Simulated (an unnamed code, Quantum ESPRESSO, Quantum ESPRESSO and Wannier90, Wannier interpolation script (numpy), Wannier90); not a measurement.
**Berry curvature and Hall response of 1 ML Cr on Rh(001), 1 substrate layers**

Aim: the intrinsic anomalous Hall and Nernst conductivities of 1 ML Cr on Rh(001), 1 substrate layers, and how far they are converged.

Calculated with Quantum ESPRESSO and Wannier90; PBE, plane waves, spinors with spin–orbit coupling; Wannier interpolation.

## (1) Starting point

The cell holds 2 atoms: 1 Rh and 1 Cr. Its edges and angles: a = 2.684 Å, b = 2.684 Å, c = 15.809 Å, α = 90.0°, β = 90.0°, γ = 90.0°. pseudomorphic film on a typed substrate lattice, hard-sphere layer spacings, unrelaxed, 14 A of vacuum. Vacuum lies along c.

 

## (2) SCF on spinors

Without spin–orbit coupling the anomalous Hall conductivity of a collinear magnet vanishes, so the run uses two-component states. It also sets the energy scale for the windows of the Wannier step. With the coupling on, the direction of the moments lowers the symmetry and decides which components may be finite.

Starting order: parallel moments, majority spin along (0.00, 0.00, 1.00).

scf.in

```
&control
  calculation = 'scf', prefix = 'w', outdir = './tmp', pseudo_dir = './pseudo'
/
&system
  ibrav = 0, nat = 2, ntyp = 2
  ecutwfc = 80
  occupations = 'smearing', smearing = 'fd', degauss = 0.003675
  nbnd = 55
  noncolin = .true., lspinorb = .true.
  starting_magnetization(2) = 0.268, angle1(2) = 0.0000, angle2(2) = 0.0000
/
&electrons
  conv_thr = 1e-09, mixing_beta = 0.4, mixing_mode = 'plain', electron_maxstep = 100
/
CELL_PARAMETERS angstrom
 2.68396500 0.00000000 0.00000000
 0.00000000 2.68396500 0.00000000
 0.00000000 0.00000000 15.80913200
ATOMIC_SPECIES
 Rh 1.0 Rh.upf
 Cr 1.0 Cr.upf
ATOMIC_POSITIONS crystal
 Rh 0.00000000 0.00000000 0.44278200
 Cr 0.50000000 0.50000000 0.55721800
K_POINTS automatic
 8 8 1 0 0 0
```

On the command line:

```sh
> OMP_NUM_THREADS=1 mpirun -n 2 pw.x -nk 2 -in scf.in > scf.out
```

Output:

```text
[excerpt: banner, timings and solver notes left out]
Program PWSCF v.7.5 starts
     bravais-lattice index     =            0
     lattice parameter (alat)  =       5.0720  a.u.
     unit-cell volume          =     768.5256 (a.u.)^3
     number of atoms/cell      =            2
     number of atomic types    =            2
     number of electrons       =        31.00
     number of Kohn-Sham states=           55
     kinetic-energy cutoff     =      80.0000  Ry
     charge density cutoff     =     320.0000  Ry
     scf convergence threshold =      1.0E-09
     mixing beta               =       0.4000
     number of iterations used =            8  plain     mixing
     Exchange-correlation= PBE
                           (   1   4   3   4   0   0   0)
     Noncollinear calculation with spin-orbit
     celldm(1)=   5.071959  celldm(2)=   0.000000  celldm(3)=   0.000000
     celldm(4)=   0.000000  celldm(5)=   0.000000  celldm(6)=   0.000000
     crystal axes: (cart. coord. in units of alat)
               a(1) = (   1.000000   0.000000   0.000000 )
               a(2) = (   0.000000   1.000000   0.000000 )
               a(3) = (   0.000000   0.000000   5.890215 )
     reciprocal axes: (cart. coord. in units 2 pi/alat)
               b(1) = (  1.000000  0.000000  0.000000 )
               b(2) = (  0.000000  1.000000  0.000000 )
               b(3) = (  0.000000  0.000000  0.169773 )
     PseudoPot. # 1 for Rh read from file:
     ./pseudo/Rh.upf
     Pseudo is Norm-conserving + core correction, Zval = 17.0
     Generated using ONCVPSP code by D. R. Hamann
     PseudoPot. # 2 for Cr read from file:
     ./pseudo/Cr.upf
     Pseudo is Norm-conserving + core correction, Zval = 14.0
     Generated using ONCVPSP code by D. R. Hamann
     atomic species   valence    mass     pseudopotential
     Rh               17.00     1.00000     Rh( 1.00)
     Cr               14.00     1.00000     Cr( 1.00)
      8 Sym. Ops. (no inversion) found
   Cartesian axes
     site n.     atom                  positions (alat units)
         1        Rh     tau(   1) = (   0.0000000   0.0000000   2.6080814  )
         2        Cr     tau(   2) = (   0.5000000   0.5000000   3.2821340  )
     number of k points=    15  Fermi-Dirac smearing, width (Ry)=  0.0037
                       cart. coord. in units 2pi/alat
        k(    1) = (   0.0000000   0.0000000   0.0000000), wk =   0.0156250
        k(    2) = (   0.0000000   0.1250000   0.0000000), wk =   0.0625000
[... cut ...]
     0.2392   0.5386   0.9231   1.1522   1.1682   1.3874   2.0911   2.2226
     2.5110   3.3894   3.5206   4.3761   4.6791   4.8565   6.8192   7.8510
     8.1242   9.2703   9.6474  10.3932  11.2503  11.4321  11.7903  11.8021
    11.9551  12.0034  13.0863  13.2080  13.5223  13.7511  13.9451
          k = 0.3750-0.5000 0.0000 (  9308 PWs)   bands (ev):
   -76.6093 -76.5543 -71.3175 -67.7959 -47.3423 -47.2622 -43.5718 -43.5126
   -43.3764 -43.2867 -43.2199 -42.8148 -42.5472 -39.6466 -39.0449 -39.0124
    -2.9659  -2.8712  -2.4787  -2.2812  -2.1430  -1.8749  -1.5819  -0.8934
     0.5193   0.5617   1.0411   1.1847   1.7614   1.8012   2.2155   2.4343
     3.1181   3.3099   4.5247   4.8178   5.6105   5.6649   6.8338   7.2163
     8.8786   9.3176  10.2521  10.3401  11.5385  11.9113  12.3618  12.5847
    12.7310  12.9954  13.5877  13.6198  13.8614  13.9858  14.0297
          k =-0.5000-0.5000 0.0000 (  9372 PWs)   bands (ev):
   -76.6036 -76.5487 -71.3127 -67.7908 -47.3552 -47.2751 -43.5964 -43.5390
   -43.3730 -43.2902 -43.2405 -42.8163 -42.5665 -39.6635 -39.0652 -39.0089
    -3.2320  -3.1540  -2.6638  -2.3428  -2.2608  -1.8723  -1.7572  -1.0044
     0.6544   0.6962   1.1698   1.3584   2.1999   2.4645   3.0236   3.0387
     3.0650   3.1318   4.6767   5.8171   5.9238   6.0474   7.0363   7.2051
    10.6862  10.7134  10.9244  10.9406  11.9496  12.1095  12.6794  12.7786
    12.8601  13.0708  13.1307  13.4237  13.5166  13.8728  14.1869
     the Fermi energy is     1.4710 ev
!    total energy              =    -412.38351979 Ry
     estimated scf accuracy    <          4.6E-10 Ry
     smearing contrib. (-TS)   =      -0.00147285 Ry
     internal energy E=F+TS    =    -412.38204694 Ry
     The total energy is F=E-TS. E is the sum of the following terms:
     one-electron contribution =   -1572.33317736 Ry
     hartree contribution      =     785.22989618 Ry
     xc contribution           =     -64.29143287 Ry
     ewald contribution        =     439.01266710 Ry
     total magnetization       =     0.00    -0.00     3.86 Bohr mag/cell
     absolute magnetization    =     4.25 Bohr mag/cell
     convergence has been achieved in  24 iterations
     XML data file, charge density, pseudopotentials, collected wavefunctions
     Called by init_run:
     Called by electrons:
     Called by c_bands:
     Called by *egterg:
     Called by h_psi:
                                        0.00s GPU  (     802 calls)
     General routines
     Parallel routines
=------------------------------------------------------------------------------=
   JOB DONE.
=------------------------------------------------------------------------------=
=------------------------------------------------------------------------------=
   JOB DONE.
=------------------------------------------------------------------------------=
```

Wall time 5.1 min (2 MPI ranks of Arm Neoverse V2, shared host).

Numbers from this step:

```yaml
fermi_energy: 1.471 eV
magnetization: 0, 0, 3.86 μB
absolute_magnetization: 4.25 μB
```

Spin moment in the sphere by atom:

```tsv
atom	x (μB)	y (μB)	z (μB)	size
Rh1	0.00	0.00	-0.08	0.08
Cr2	0.00	0.00	3.28	3.28
```

The run ends ferromagnetic, in the typed pattern.

## (3) Reference path

A path that lies mostly off the mesh serves as the test of the interpolation.

bands.in

```
&control
  calculation = 'bands', prefix = 'w', outdir = './tmp', pseudo_dir = './pseudo', verbosity = 'low'
/
&system
  ibrav = 0, nat = 2, ntyp = 2
  ecutwfc = 80
  occupations = 'smearing', smearing = 'fd', degauss = 0.003675
  nbnd = 55
  noncolin = .true., lspinorb = .true.
  starting_magnetization(2) = 0.268, angle1(2) = 0.0000, angle2(2) = 0.0000
/
&electrons
  conv_thr = 1e-09, mixing_beta = 0.4, mixing_mode = 'plain', electron_maxstep = 100, diago_full_acc = .true.
/
CELL_PARAMETERS angstrom
 2.68396500 0.00000000 0.00000000
 0.00000000 2.68396500 0.00000000
 0.00000000 0.00000000 15.80913200
ATOMIC_SPECIES
 Rh 1.0 Rh.upf
 Cr 1.0 Cr.upf
ATOMIC_POSITIONS crystal
 Rh 0.00000000 0.00000000 0.44278200
 Cr 0.50000000 0.50000000 0.55721800
K_POINTS crystal_b
4
 0.00000000 0.00000000 0.00000000 10
 0.00000000 0.50000000 0.00000000 10
 0.50000000 0.50000000 0.00000000 10
 0.00000000 0.00000000 0.00000000 10
```

On the command line:

```sh
> OMP_NUM_THREADS=1 mpirun -n 2 pw.x -nk 2 -in bands.in > bands.out
```

Output:

```text
[excerpt: banner, timings and solver notes left out]
[banner, memory and clock lines left out]
     bravais-lattice index     =            0
     lattice parameter (alat)  =       5.0720  a.u.
     unit-cell volume          =     768.5256 (a.u.)^3
     number of atoms/cell      =            2
     number of atomic types    =            2
     number of electrons       =        31.00
     number of Kohn-Sham states=           55
     kinetic-energy cutoff     =      80.0000  Ry
     charge density cutoff     =     320.0000  Ry
     Exchange-correlation= PBE
[...]
-76.6808 -76.6277 -71.3788 -67.8610 -47.1777 -47.0936 -43.3479 -43.2264
   -43.2100 -43.0983 -43.0537 -42.8256 -42.3056 -39.4061 -39.0615 -38.7859
    -4.9698  -4.2669  -3.4601  -3.0321  -2.7616  -2.5887  -1.2568  -0.2127
     0.0003   0.1041   0.1847   0.5383   0.6277   0.8916   1.2725   1.6094
     1.6915   1.8372   1.9774   2.1796   2.5612   2.8467   3.9909   4.4991
     4.5572   5.0194   5.4277   5.7771   5.9710   6.2311   7.7307   8.0473
     8.8225   9.2644  11.7706  12.1751  13.1597  13.7068  16.3123
     XML data file, pseudopotentials, collected wavefunctions
                                        0.00s GPU  (     703 calls)
                                        0.00s GPU  (     703 calls)
```

Elapsed: 3.5 min, on 2 MPI ranks.

## (4) States on the Wannier mesh

This interface needs every point of a uniform mesh, without symmetry, and many empty states for the outer window.

nscf.in

```
&control
  calculation = 'nscf', prefix = 'w', outdir = './tmp', pseudo_dir = './pseudo', verbosity = 'low'
/
&system
  ibrav = 0, nat = 2, ntyp = 2
  ecutwfc = 80
  occupations = 'smearing', smearing = 'fd', degauss = 0.003675
  nbnd = 176
  noncolin = .true., lspinorb = .true.
  starting_magnetization(2) = 0.268, angle1(2) = 0.0000, angle2(2) = 0.0000
  nosym = .true., noinv = .true.
/
&electrons
  conv_thr = 1e-09, mixing_beta = 0.4, mixing_mode = 'plain', electron_maxstep = 100, diago_full_acc = .true.
/
CELL_PARAMETERS angstrom
 2.68396500 0.00000000 0.00000000
 0.00000000 2.68396500 0.00000000
 0.00000000 0.00000000 15.80913200
ATOMIC_SPECIES
 Rh 1.0 Rh.upf
 Cr 1.0 Cr.upf
ATOMIC_POSITIONS crystal
 Rh 0.00000000 0.00000000 0.44278200
 Cr 0.50000000 0.50000000 0.55721800
K_POINTS crystal
25
 0.0000000000 0.0000000000 0.0000000000 0.04000000
 0.0000000000 0.2000000000 0.0000000000 0.04000000
 0.0000000000 0.4000000000 0.0000000000 0.04000000
 ... (the rest of the uniform mesh)
```

On the command line:

```sh
> OMP_NUM_THREADS=1 mpirun -n 2 pw.x -nk 2 -in nscf.in > nscf.out
```

Output:

```text
[excerpt: banner, timings and solver notes left out]
[banner, memory and clock lines left out]
     bravais-lattice index     =            0
     lattice parameter (alat)  =       5.0720  a.u.
     unit-cell volume          =     768.5256 (a.u.)^3
     number of atoms/cell      =            2
     number of atomic types    =            2
     number of electrons       =        31.00
     number of Kohn-Sham states=          176
     kinetic-energy cutoff     =      80.0000  Ry
     charge density cutoff     =     320.0000  Ry
[...]
35.8870  36.1053  36.2051  36.3606  36.4627  36.5919  36.6825  36.8595
    36.9608  37.0095  37.2188  37.2727  37.3124  37.5915  37.8102  38.0293
    38.0553  38.2349  38.4078  38.4433  38.4697  38.5104  38.7905  38.8211
    39.0844  39.1818  40.0322  40.1080  40.4085  40.4282  40.4367  40.6091
    41.0499  41.0621  41.1353  41.5863  41.7621  41.9460  42.0524  42.0842
     the Fermi energy is     1.5910 ev
     (compare with:     1.4710 eV, computed in scf)
     XML data file, pseudopotentials, collected wavefunctions
                                        0.00s GPU  (     527 calls)
                                        0.00s GPU  (     527 calls)
```

Elapsed: 15 min, on 2 MPI ranks; 30 min of CPU time.

## (5) The interface to Wannier90

Overlaps between neighbouring points give spreads and the position operator; the spin matrices serve the spin current.

pw2wan.in

```
&inputpp
  outdir = './tmp', prefix = 'w', seedname = 'w'
  write_mmn = .true., write_amn = .true., write_spn = .true., spn_formatted = .true.
/
```

On the command line:

```sh
> OMP_NUM_THREADS=1 mpirun -n 2 pw2wannier90.x -in pw2wan.in > pw2wannier90.out
```

Output:

```text
[excerpt: banner, timings and solver notes left out]
[banner, memory and clock lines left out]
     Reading nscf_save data
     ./tmp/w.save/
     IMPORTANT: XC functional enforced from input :
     Exchange-correlation= PBE
                           (   1   4   3   4   0   0   0)
     Any further DFT definition will be discarded
     Please, verify this is what you really want
     Reading collected, re-writing distributed wavefunctions
      Spin CASE ( non-collinear )
  Wannier mode is: standalone
  -----------------
  *** Reading nnkp
  -----------------
[...]
0.000000    0.000000    2.608070  1  1  1    1.000000
[... cut ...]
  *** Compute  A projections
  Number of local k points =       25
  AMN calculated
  ---------------
  *** Compute  M
  ---------------
  Number of local k points =       25
  MMN calculated
  ------------------
  *** Compute  Spin
  ------------------
  Number of local k points =       25
  SPIN calculated
  *** Orbital terms are not computed
  *** SHC terms are not computed
  ----------------
  *** Write bands
  ----------------
  *** Plot info is not printed
  *** Parity info is not printed
  ------------
  *** Stop pp
  ------------
     Internal routines:
     Internal routines:
```

Wall time 98 s (2 MPI ranks); 3.3 min of CPU time.

## (6) Wannier90

Wannier90 first disentangles the subspace, then fixes the gauge.

w.win

```
num_wann = 36
num_bands = 160
exclude_bands = 1-16
dis_win_max = 41.33
dis_froz_max = 4.47
dis_num_iter = 200
dis_conv_tol = 1e-7
dis_mix_ratio = 0.8
num_iter = 200
conv_tol = 1e-6
conv_window = 4
num_print_cycles = 50
guiding_centres = true
spinors = true
spn_formatted = true
write_u_matrices = true
begin projections
f=0.000000,0.000000,0.442782:s;p;d
f=0.500000,0.500000,0.557218:s;p;d
end projections
begin unit_cell_cart
ang
 2.68396500 0.00000000 0.00000000
 0.00000000 2.68396500 0.00000000
 0.00000000 0.00000000 15.80913200
end unit_cell_cart
begin atoms_frac
Rh 0.00000000 0.00000000 0.44278200
Cr 0.50000000 0.50000000 0.55721800
end atoms_frac
mp_grid = 5 5 1
begin kpoints
 0.0000000000 0.0000000000 0.0000000000
 0.0000000000 0.2000000000 0.0000000000
 0.0000000000 0.4000000000 0.0000000000
 ... (the rest of the uniform mesh)
end kpoints
```

On the command line:

```sh
> OMP_NUM_THREADS=1 mpirun -n 2 wannier90.x w > wannier90.out
```

Output:

```text
[excerpt: banners, tables of k-points and intermediate centres left out]
                                    SYSTEM
                                    ------
                              Lattice Vectors (Ang)
                    a_1     2.683965   0.000000   0.000000
                    a_2     0.000000   2.683965   0.000000
                    a_3     0.000000   0.000000  15.809132
                   Unit Cell Volume:     113.88374  (Ang^3)
                        Reciprocal-Space Vectors (Ang^-1)
                    b_1     2.341009   0.000000   0.000000
                    b_2     0.000000   2.341009   0.000000
                    b_3     0.000000   0.000000   0.397440
 *----------------------------------------------------------------------------*
 |   Site       Fractional Coordinate          Cartesian Coordinate (Ang)     |
 +----------------------------------------------------------------------------+
 | rh   1   0.00000   0.00000   0.44278   |    0.00000   0.00000   7.00000    |
 | cr   1   0.50000   0.50000   0.55722   |    1.34198   1.34198   8.80913    |
 *----------------------------------------------------------------------------*
                                ------------
                                K-POINT GRID
[... cut ...]
  WF centre and spread   18  ( -0.483584,  0.482225,  7.134461 )     1.18006836
  WF centre and spread   19  (  1.340134,  1.346093, -7.841829 )     1.23823727
  WF centre and spread   20  (  1.305922,  1.295279, -7.761307 )     1.29302257
  WF centre and spread   21  (  0.933802,  1.842183, -6.266461 )     1.23494068
  WF centre and spread   22  (  0.887490,  0.881164, -6.430791 )     1.21046892
  WF centre and spread   23  (  1.968455,  1.453596, -6.251213 )     1.24976502
  WF centre and spread   24  (  1.877335,  1.047712, -6.264718 )     1.25349533
  WF centre and spread   25  (  1.083757,  0.753014, -6.259365 )     1.24012187
  WF centre and spread   26  (  1.035314,  1.875981, -6.274679 )     1.24652241
  WF centre and spread   27  (  1.337505,  1.354349, -6.956623 )     0.73073830
  WF centre and spread   28  (  1.310115,  1.220578, -6.991924 )     0.86765727
  WF centre and spread   29  (  1.359591,  1.346437, -7.073124 )     0.56525090
  WF centre and spread   30  (  1.471907,  1.308071, -7.088418 )     0.71035138
  WF centre and spread   31  (  1.334464,  1.329120, -7.072612 )     0.56380457
  WF centre and spread   32  (  1.292147,  1.511847, -7.075806 )     0.73985785
  WF centre and spread   33  (  1.293394,  1.364228, -6.993230 )     0.62202786
  WF centre and spread   34  (  1.266588,  1.306765, -7.017052 )     0.65764318
  WF centre and spread   35  (  1.432674,  1.286354, -6.951108 )     0.66402816
  WF centre and spread   36  (  1.632101,  1.633051, -6.873010 )     0.96524015
  Sum of centres and spreads ( 24.164083, 24.155841,  1.491383 )    35.80873650
         Spreads (Ang^2)       Omega I      =    28.576579719
        ================       Omega D      =     0.034615100
                               Omega OD     =     7.197541677
    Final Spread (Ang^2)       Omega Total  =    35.808736496
 Writing checkpoint file w.chk... done
 *---------------------------------------------------------------------------*
 |                               PLOTTING                                    |
 *---------------------------------------------------------------------------*
 *===========================================================================*
 *===========================================================================*
 All done: wannier90 exiting
```

Wannier90's subspace iteration was stopped at its cap, which is common practice; the check of the interpolation is the first test of the model.

This step gave:

```yaml
gauge_invariant_spread: 28.58 Å²
diagonal_spread: 0.03462 Å²
off_diagonal_spread: 7.198 Å²
total_spread: 35.81 Å²
```

(Continued in part 2 of 3.)

[Logs and program files are shortened in this print: banners, set-up blocks, solver, clock and traceback lines can be left out without a mark of their own.]

[Logs are printed without paths, hosts, clocks, repeated set-up lines and the standing remarks that a program may print on its own settings, such as how far it seeks lower states.]

[Hosts, paths, dates, database ids (printed as entryN), source tags and the programs' standing remarks are cut or masked in the printed files.]

[Where a cell is said to come from a database of computed structures, the database is the Materials Project.]

[Lattice constants of own cells that a recipe calls measured were typed without a cited source.]
